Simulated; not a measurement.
# C(110) slab, H on the bottom face (120 atoms): a short ab initio trajectory, part 3 of 3

How do the atoms of C(110) slab, H on the bottom face (120 atoms) move, and what local order do they keep?

Kohn-Sham DFT, PBE+D4, PAW (set soft_2), plane waves.

The cell: 90 C and 30 H. The main run has no spin polarisation. The Brillouin zone is sampled at Γ only, in a cell whose shortest periodic width is 11 Å.

So far. Step 3 (Dynamics started at 300 K): Over the second half of 85 fs the temperature averages 1089 K with swings of 324 K r.m.s. The conserved energy stays within 0.21 meV/atom, peak to peak. From first frame to last C has the largest mean square displacement, 0.014 Å² at the end; the farthest move is 0.28 Å. The mean temperature of 1089 K lies well off the 300 K of the input, so the thermostat hasn't yet brought the run to equilibrium. The run spans 0.09 ps, too short for its means to be equilibrium values.

## 5. Single point at the last frame

The last frame is solved once more, with the analyses that the dynamics left out.

Input file input.yaml:

```yaml
crystal:
  lattice:
    - [12.61125, 0.0, 0.0]
    - [0.0, 10.701, 0.0]
    - [0.0, 0.0, 15.41223]
  atoms:
    - { symbol: C, position: [0.90047, 0.16544, 0.44672] }
    - { symbol: C, position: [0.99961, 0.08516, 0.44683] }
    - { symbol: C, position: [0.00217, 0.99974, 0.52846] }
    - { symbol: C, position: [0.89902, 0.25417, 0.52898] }
    - { symbol: C, position: [0.89714, 0.15523, 0.5927] }
    - { symbol: C, position: [0.99768, 0.09661, 0.5992] }
    - { symbol: C, position: [0.10217, 0.16836, 0.44729] }
    - { symbol: C, position: [0.20177, 0.08247, 0.44573] }
    - { symbol: C, position: [0.19832, 0.00317, 0.52955] }
    - { symbol: C, position: [0.10332, 0.25282, 0.52823] }
    - { symbol: C, position: [0.09904, 0.15803, 0.60722] }
    - { symbol: C, position: [0.1969, 0.09099, 0.60253] }
    - { symbol: C, position: [0.89936, 0.50099, 0.44588] }
    - { symbol: C, position: [0.00103, 0.41191, 0.4488] }
    - { symbol: C, position: [0.00085, 0.3234, 0.53164] }
    - { symbol: C, position: [0.89927, 0.58934, 0.52779] }
    - { symbol: C, position: [0.90111, 0.49087, 0.59946] }
    - { symbol: C, position: [0.99985, 0.42421, 0.60299] }
    - { symbol: C, position: [0.29832, 0.16978, 0.4444] }
    - { symbol: C, position: [0.39793, 0.08318, 0.44573] }
    - { symbol: C, position: [0.39769, 0.99885, 0.52859] }
    - { symbol: C, position: [0.30018, 0.2527, 0.5286] }
    - { symbol: C, position: [0.30246, 0.15831, 0.59902] }
    - { symbol: C, position: [0.40314, 0.09018, 0.60371] }
    - { symbol: C, position: [0.10051, 0.50141, 0.44924] }
    - { symbol: C, position: [0.20003, 0.41578, 0.44664] }
    - { symbol: C, position: [0.20192, 0.33337, 0.52923] }
    - { symbol: C, position: [0.09865, 0.58698, 0.53066] }
    - { symbol: C, position: [0.1021, 0.49532, 0.60198] }
    - { symbol: C, position: [0.20313, 0.43152, 0.59682] }
    - { symbol: C, position: [0.89993, 0.8341, 0.44847] }
    - { symbol: C, position: [0.00173, 0.74864, 0.44564] }
    - { symbol: C, position: [0.00058, 0.66582, 0.52814] }
    - { symbol: C, position: [0.89976, 0.91756, 0.52685] }
    - { symbol: C, position: [0.89961, 0.8271, 0.59605] }
    - { symbol: C, position: [0.99976, 0.76649, 0.59372] }
    - { symbol: C, position: [0.50085, 0.16823, 0.44517] }
    - { symbol: C, position: [0.59942, 0.08355, 0.44495] }
    - { symbol: C, position: [0.60111, 0.00214, 0.52933] }
    - { symbol: C, position: [0.50104, 0.24968, 0.52694] }
    - { symbol: C, position: [0.50272, 0.16443, 0.59654] }
    - { symbol: C, position: [0.59987, 0.09872, 0.59814] }
    - { symbol: C, position: [0.30126, 0.50241, 0.44862] }
    - { symbol: C, position: [0.39949, 0.42019, 0.44672] }
    - { symbol: C, position: [0.40201, 0.32797, 0.52491] }
    - { symbol: C, position: [0.29938, 0.58266, 0.53001] }
    - { symbol: C, position: [0.30218, 0.49053, 0.59803] }
    - { symbol: C, position: [0.40182, 0.42393, 0.59484] }
    - { symbol: C, position: [0.10075, 0.83396, 0.44595] }
    - { symbol: C, position: [0.20254, 0.75369, 0.44558] }
    - { symbol: C, position: [0.19735, 0.66656, 0.52795] }
    - { symbol: C, position: [0.09978, 0.92143, 0.52705] }
    - { symbol: C, position: [0.09931, 0.82899, 0.59771] }
    - { symbol: C, position: [0.19747, 0.76502, 0.60518] }
    - { symbol: C, position: [0.70143, 0.16876, 0.44657] }
    - { symbol: C, position: [0.79786, 0.08417, 0.44683] }
    - { symbol: C, position: [0.79965, 0.00362, 0.52924] }
    - { symbol: C, position: [0.69985, 0.24954, 0.52747] }
    - { symbol: C, position: [0.70003, 0.17049, 0.6002] }
    - { symbol: C, position: [0.80125, 0.09606, 0.59804] }
    - { symbol: C, position: [0.50146, 0.50047, 0.44715] }
    - { symbol: C, position: [0.59941, 0.41932, 0.44799] }
    - { symbol: C, position: [0.59914, 0.32873, 0.52633] }
    - { symbol: C, position: [0.50098, 0.58435, 0.52786] }
    - { symbol: C, position: [0.50036, 0.48766, 0.59991] }
    - { symbol: C, position: [0.59632, 0.42352, 0.59939] }
    - { symbol: C, position: [0.29899, 0.83608, 0.44778] }
    - { symbol: C, position: [0.39848, 0.7496, 0.44545] }
    - { symbol: C, position: [0.40101, 0.66717, 0.52893] }
    - { symbol: C, position: [0.3004, 0.92331, 0.53007] }
    - { symbol: C, position: [0.29992, 0.81835, 0.59919] }
    - { symbol: C, position: [0.40113, 0.75888, 0.59775] }
    - { symbol: C, position: [0.69901, 0.49918, 0.44516] }
    - { symbol: C, position: [0.7999, 0.41513, 0.44634] }
    - { symbol: C, position: [0.80002, 0.33442, 0.5272] }
    - { symbol: C, position: [0.69519, 0.58518, 0.53198] }
    - { symbol: C, position: [0.69702, 0.49341, 0.60528] }
    - { symbol: C, position: [0.79751, 0.43262, 0.6036] }
    [... 36 atom lines left out ...]
    - { symbol: H, position: [0.69675, 0.55719, 0.39097] }
    - { symbol: H, position: [0.79844, 0.35767, 0.38845] }
    - { symbol: H, position: [0.49945, 0.89151, 0.38727] }
    - { symbol: H, position: [0.6, 0.69288, 0.39061] }
    - { symbol: H, position: [0.69696, 0.89142, 0.39001] }
    - { symbol: H, position: [0.79995, 0.69629, 0.38937] }
kpoints:
  mp_grid: { grid: [1, 1, 1] }
hamiltonian:
  xc: pbe
  dispersion: d4
scf:
  occupations: { method: gaussian, width: 0.025 }
output:
  forces: true
  populations: true
  dos:
    method: { smearing: { sigma: 0.15 } }
    de: 0.1
    projected:
      site_lists:
        C: [C]
        H: [H]
        hydrogen: [90, 91, 92, 93, 94, 95, 96, 97, 98, 99, 100, 101, 102, 103, 104, 105, 106, 107, 108, 109, 110, 111, 112, 113, 114, 115, 116, 117, 118, 119]
  eigenvalues: true
  write_density: true
  write_potential: true
  volumetric_format: npy
```

The run is started by

```bash
dft run input.yaml --threads 4 --pin off --max-ram 8192MiB --backend cpu --events-out ev --progress --plain --runs-dir out
```

Numbers of over 12 decimals in the logs are rounded to 6 here.

The program printed:

```text
[...]
Crystal: 120 atoms, lattice volume = 2079.926 Å³
Basis set: ecut = 420 eV, 40631 PW (Γ), exchange–correlation on 180×144×216 points (8 copies of the dense FFT grid, shifted against one another)
Bands: 315, of which v1, the nominal top of the filled ones, is band 195 counted from 1 (194 counted from 0)
Symmetry: 1 space group operations
[...]
k-points: 1
[...]
SCF iter   1: F=—  HF=-23023.607492 eV  |F-HF|=—  |Δ(HF+E_count)|=         —  Δρ=1.15e-2  dr2=1.07e1  ethr=1.77e-3  ⟨swp⟩=8.0  Hψ=1803  notcnv=0  defer=79
[...]
SCF iter  13: F=-23021.557800 eV  HF=-23021.557800 eV  |F-HF|=1.02e-8  |Δ(HF+E_count)|=   2.81e-7  Δρ=2.06e-6  dr2=8.26e-8  ethr=2.56e-11  ⟨swp⟩=38.0  Hψ=4051  notcnv=0
SCF 1 converged in 13 iterations: F = -23021.557800 eV  dr2 = 8.26e-8
[...]
WARN: The output density's exchange-correlation potential varies sharply where the density is thin. Do not read a vacuum level from v_tot or v_xc, or from such a field of the output density. On a cell that repeats whose density bears no net charge and no dipole along the vacuum's axis use v_es (v_loc + v_h of the components); [...]
SCF converged after 13 iterations
Free energy (F): -23021.557800 eV
[...]
Internal energy: -23021.557800 eV  (E = F + TS)
E sigma→0 (E₀):  -23021.557800 eV
Fermi energy:    0.788400 eV
[...]
--- Forces (eV/Å), atoms counted from 1 ---
  atom   1  C     -0.65929316    -0.76710038    -0.33504840
  atom   2  C      0.93350044     0.82815730    -0.34781288
  atom   3  C     -1.48100079    -0.98047528     0.08454831
  atom   4  C     -0.01299794     0.42468190     0.02056332
  atom   5  C      1.59743170     1.35990866     1.40490522
  atom   6  C      1.09445544    -1.24111759    -0.54825178
  atom   7  C     -0.45299279    -1.91038319     0.05093459
  atom   8  C     -0.85515433     4.33502414     2.48912738
  atom   9  C      1.04645750    -2.45700320    -0.02993426
  atom  10  C     -0.59098101    -0.41288776     2.04639777
  atom  11  C     -0.06168495     0.58512921    -1.73425840
  atom  12  C      1.31112027     1.41845434    -0.33336449
  atom  13  C      0.29798358    -1.67110855     0.13199890
  atom  14  C     -0.29524019     3.65474511     0.85934648
[...]
atom 119  H      0.06414364     0.74626950    -1.47866305
  atom 120  H      0.13938319    -1.19898773    -1.59116891
  max |Σ_I F_I| component: 6.42e-4 eV/Å
--- Band table (eV) ---
[...]
--- Löwdin populations: 120 sites ---
  site symbol       q [e]
     0      C      4.1260
     1      C      4.1217
     2      C      3.9595
[...]
119      H      0.8175
  spilling = 0.007489 (of n_electrons = 390.000000)
```

Wall time 59 s (4 threads of Arm Neoverse N1, shared host); peak memory 2.1 GiB; 3.8 min of CPU time.

The program notes that the exchange-correlation potential is rough where the density is thin.

Numbers from this run:

| Item | Value |
| --- | --- |
| free energy | -23021.5578 eV |
| free energy per atom | -191.8463 eV/atom |
| SCF cycles | 13 |
| r.m.s. force component | 1.324 eV/Å |
| longest force | 5.267 eV/Å |
| Fermi energy | 0.7884 eV |
| gap (highest filled to lowest empty level) | 0.7915 eV |
| spilling of the projection | 0.007489 |

Neighbours are counted within 1.85 Å (C-C), 1.34 Å (C-H), the cutoffs taken from the dynamics.

Length of the force by element and coordination:

```csv
element,coordination,atoms,mean length of the force (eV/Å),spread,least,most
C,all,90,2.32,1.09,0.300,5.27
C,3,30,1.92,0.954,0.300,4.81
C,4,60,2.51,1.10,0.425,5.27
H,all,30,0.956,0.671,0.157,3.12
```

Löwdin charges by element and coordination (they lack the spilled electrons, 0.024 e an atom on average):

| element | coordination | atoms | mean charge (e) | spread | least | most |
| --- | --- | --- | --- | --- | --- | --- |
| C | all | 90 | -0.0234 | 0.0795 | -0.149 | 0.0739 |
| C | 3 | 30 | 0.0204 | 0.0295 | -0.0349 | 0.0739 |
| C | 4 | 60 | -0.0452 | 0.0873 | -0.149 | 0.0549 |
| H | all | 30 | 0.167 | 0.01 | 0.148 | 0.190 |

By region:

| region | atoms | mean length of the force (eV/Å) |
| --- | --- | --- |
| slab | 90 | 2.32 |
| hydrogen | 30 | 0.956 |

Density of states as counts of states in windows of 1 eV (from the Fermi level), total and the larger projections:

```csv
from (eV),to (eV),total,C p,C s,H s,hydrogen
-14,-13,8.6,4.8,3.5,0.2,0.2
-13,-12,15.7,9.7,5.0,0.8,0.8
-12,-11,26.2,14.0,9.0,2.9,2.9
-11,-10,18.7,13.1,4.5,0.9,0.9
-10,-9,18.6,14.4,2.3,1.8,1.8
-9,-8,28.8,23.4,2.9,2.3,2.3
-8,-7,22.2,17.4,1.9,2.7,2.7
-7,-6,43.0,37.3,2.4,3.0,3.0
-6,-5,41.1,36.4,1.8,2.8,2.8
-5,-4,33.0,29.3,1.2,2.4,2.4
-4,-3,17.4,15.9,0.4,1.1,1.1
-3,-2,1.4,1.4,0.0,0.0,0.0
-2,-1,10.9,10.1,0.6,0.1,0.1
-1,0,21.0,19.6,1.0,0.2,0.2
0,1,15.0,12.8,1.4,0.5,0.5
1,2,11.0,7.6,1.0,1.0,1.0
2,3,11.6,6.1,0.7,1.6,1.6
3,4,12.2,1.6,0.9,2.3,2.3
4,5,13.8,2.7,1.9,1.2,1.2
```

Between -22 and -14 eV lie 83 more states.

The levels nearest the highest filled one (over half full), pooled over k-points and spins:

| level less the highest filled one (eV) | occupation |
| --- | --- |
| -0.344 | 2 |
| -0.281 | 2 |
| -0.27 | 2 |
| -0.231 | 2 |
| -0.0427 | 2 |
| 0 | 2 |
| 0.791 | 0 |
| 0.984 | 0 |
| 1.06 | 0 |
| 1.09 | 0 |
| 1.11 | 0 |
| 1.20 | 0 |

Planar average of the electrostatic potential energy along the normal, with the Fermi level as zero, after a running mean with a triangular window 4 Å wide at its base:

```
height (Å)  potential energy (eV)
       0.0                   3.82
       0.4                   3.70
       0.9                   3.57
       1.3                   3.45
       1.7                   3.33
       2.1                   3.21
       2.6                   3.08
       3.0                   2.96
       3.4                   2.81
       4.0                   2.45
       4.4                   1.87
       4.9                   0.77
       5.3                  -0.98
       5.7                  -3.06
       6.1                  -5.42
       6.6                  -7.89
       7.0                  -9.82
       7.4                 -11.05
       7.8                 -11.90
       8.3                 -11.81
       8.7                 -10.54
       9.1                  -8.62
       9.6                  -5.97
      10.0                  -2.74
      10.4                   0.14
      10.8                   2.29
      11.3                   3.79
      11.8                   4.59
      12.3                   4.64
      12.7                   4.57
      13.1                   4.46
      13.6                   4.34
      14.0                   4.22
      14.4                   4.10
      14.8                   3.98
      15.3                   3.86
```

Valence density in the cb plane at fractional x = 0.001, with atoms of C and H within 0.2 Å of it. It is the smooth field of the valence electrons, not physical close to the nuclei.

Ten even steps from '0' (0.0 e/Å³) to '9' (1.9 e/Å³), each cell a mean:
```
00000000000000000111136863100000000000000000
00000000000000000000013431000000000000000000
00000000000000000000001110000000000000000000
00000000000000000011110012321000000000000000
00000000000000000135531136852000000000000000
00000000000000001379863358963000000000000000
00000000000000003799986789741000000000000000
00000000000000003864469996310000000000000000
00000000000000000111136863100000000000000000
00000000000000000000013431000000000000000000
00000000000000000000001110000000000000000000
00000000000000000011110001211000000000000000
00000000000000000125531024753100000000000000
00000000000000001268862236984100000000000000
00000000000000002799986568863100000000000000
00000000000000003765568997421000000000000000
00000000000000000111136974100000000000000000
00000000000000000000013541000000000000000000
00000000000000000000001111000000000000000000
00000000000000000011110012221000000000000000
00000000000000000136531125863100000000000000
00000000000000001369963247974100000000000000
00000000000000003799887678852000000000000000
00000000000000003754468996320000000000000000
```
Columns run along c (15.4 Å), rows up along b (10.7 Å). Atoms in or near the plane, at fractional coordinates: C at (0.45, 0.09), C at (0.53, 0.00), C at (0.60, 0.10), C at (0.45, 0.41), C at (0.53, 0.32), C at (0.60, 0.42), C at (0.45, 0.75), C at (0.53, 0.67), C at (0.59, 0.77), H at (0.39, 0.02), H at (0.39, 0.36), H at (0.39, 0.69).

Electrostatic potential energy in the cb plane at fractional x = 0.001, with atoms of C and H within 0.2 Å of it. With pseudopotentials it is smooth inside the atoms' cores, unlike the true potential.

Values in eV, 13 rows by 16 columns, each cell a mean:
```
  4   4   4   4   3   2   0  -1 -27  -2   5   6   6   5   5   5
  4   4   4   4   3   3   2   1   0   0   4   6   6   5   5   5
  4   4   4   4   3   3  -8 -22  -3 -35  -5   5   6   5   5   5
  4   4   4   4   3   1 -27 -34 -24 -29  -3   5   6   5   5   5
  4   4   4   4   3   1  -8  -4 -42  -5   5   6   6   5   5   5
  5   4   4   4   3   3   2   1  -2   2   4   6   6   5   5   5
  5   4   4   4   3   3   0  -7   1 -13  -2   5   6   5   5   5
  5   4   4   4   3   2 -19 -42  -6 -40 -15   5   6   5   5   5
  5   4   4   4   3   0 -19 -12 -43 -12   3   6   6   5   5   5
  5   4   4   4   3   3   2   0 -17  -1   5   6   6   5   5   5
  5   4   4   4   3   3   1  -2   1  -4   2   6   6   5   5   5
  4   4   4   4   3   3 -14 -36  -4 -42 -11   5   6   5   5   5
  4   4   4   4   3  -1 -26 -21 -38 -18   0   6   6   5   5   5
```
Columns run along c (15.4 Å; values clipped at the 3rd and 97th percentile), rows up along b (10.7 Å). Atoms in or near the plane, at fractional coordinates: C at (0.45, 0.09), C at (0.53, 0.00), C at (0.60, 0.10), C at (0.45, 0.41), C at (0.53, 0.32), C at (0.60, 0.42), C at (0.45, 0.75), C at (0.53, 0.67), C at (0.59, 0.77), H at (0.39, 0.02), H at (0.39, 0.36), H at (0.39, 0.69).

Mean Löwdin charges: C -0.02, H +0.17 e (they miss 0.75 % of the electrons, so they add up to more than the cell's charge). Charges this small depend on the projection, at times even in sign. The largest share in the top eV of filled states is C p (94 % of the projected weight), and in the lowest eV of empty states C p (86 % of the projected weight). The potential slopes across the vacuum by 0.28 eV/Å: the slab bears a dipole, and with periodic images along the normal there is no flat vacuum level to read.

The surroundings of C59, which bears the longest force among the free atoms, nearest first, numbered as they follow in the input and with coordinates relative to it.

```csv
atom,x,y,z,distance (Å),bonds,Löwdin charge (e),Fx,Fy,Fz (eV/Å)
C59,0.00,0.00,0.00,0.00,3,-0.01,0.55,-4.67,1.01
C58,0.00,0.85,-1.12,1.40,4,0.04,0.29,4.26,-0.85
C42,-1.26,-0.77,-0.03,1.48,3,0.04,1.51,0.78,0.19
C60,1.28,-0.80,-0.03,1.50,3,0.02,-2.86,0.42,0.51
C55,0.02,-0.02,-2.37,2.37,4,-0.13,-0.99,-2.46,-0.45
C63,-1.27,1.69,-1.14,2.40,4,0.04,0.54,0.55,1.06
C75,1.26,1.75,-1.13,2.44,4,0.04,-0.44,-0.87,1.54
C57,1.26,-1.79,-1.09,2.44,4,0.04,-0.13,-3.96,-0.56
C39,-1.25,-1.80,-1.09,2.45,4,0.03,-0.03,-2.41,-0.34
C41,-2.49,-0.06,-0.06,2.49,3,0.04,-1.54,-3.40,1.53
C5,2.49,-0.16,-0.12,2.49,3,0.07,1.60,1.36,1.40
```

The column of bonds counts only the pairs C-C within 1.85 Å, C-H within 1.34 Å; other neighbours, such as metal atoms beside each other in a compound, aren't counted, and periodic images can show an atom twice.

## 6. Results

```json
{"mean temperature, second half": "1089 K", "temperature swing, second half": "324.3 K", "slope of the conserved energy against time, by least squares": "-0.7356 meV/atom/ps", "free energy per atom": "-191.8463 eV/atom", "r.m.s. force component": "1.324 eV/Å", "gap (highest filled to lowest empty level)": "0.7915 eV", "wall time of the 3 DFT runs": "48 min"}
```

**Reading.** Over the second half of 85 fs the temperature averages 1089 K with swings of 324 K r.m.s. The conserved energy stays within 0.21 meV/atom, peak to peak. The mean temperature of 1089 K lies well off the 300 K of the input, so the thermostat hasn't yet brought the run to equilibrium. The run spans 0.09 ps, too short for its means to be equilibrium values. Counting bonds as in the table, 67 % of C atoms have 4 and all H atoms have 1 bonded neighbour. Between filled and empty levels lie 0.791 eV at Γ alone; the mesh holds the band edges only if they fold onto it, so the gap at this level can be narrower or closed, and states at the surface or the caps may set it.

Caveats: The slab bears a dipole and has periodic images along its normal, so a spurious field crosses the vacuum.

[Logs are printed without paths, hosts, clocks, repeated set-up lines and the standing remarks that a program may print on its own settings, such as how far it seeks lower states.]

[Hosts, paths, dates, database ids (printed as entryN), source tags and the programs' standing remarks are cut or masked in the printed files.]
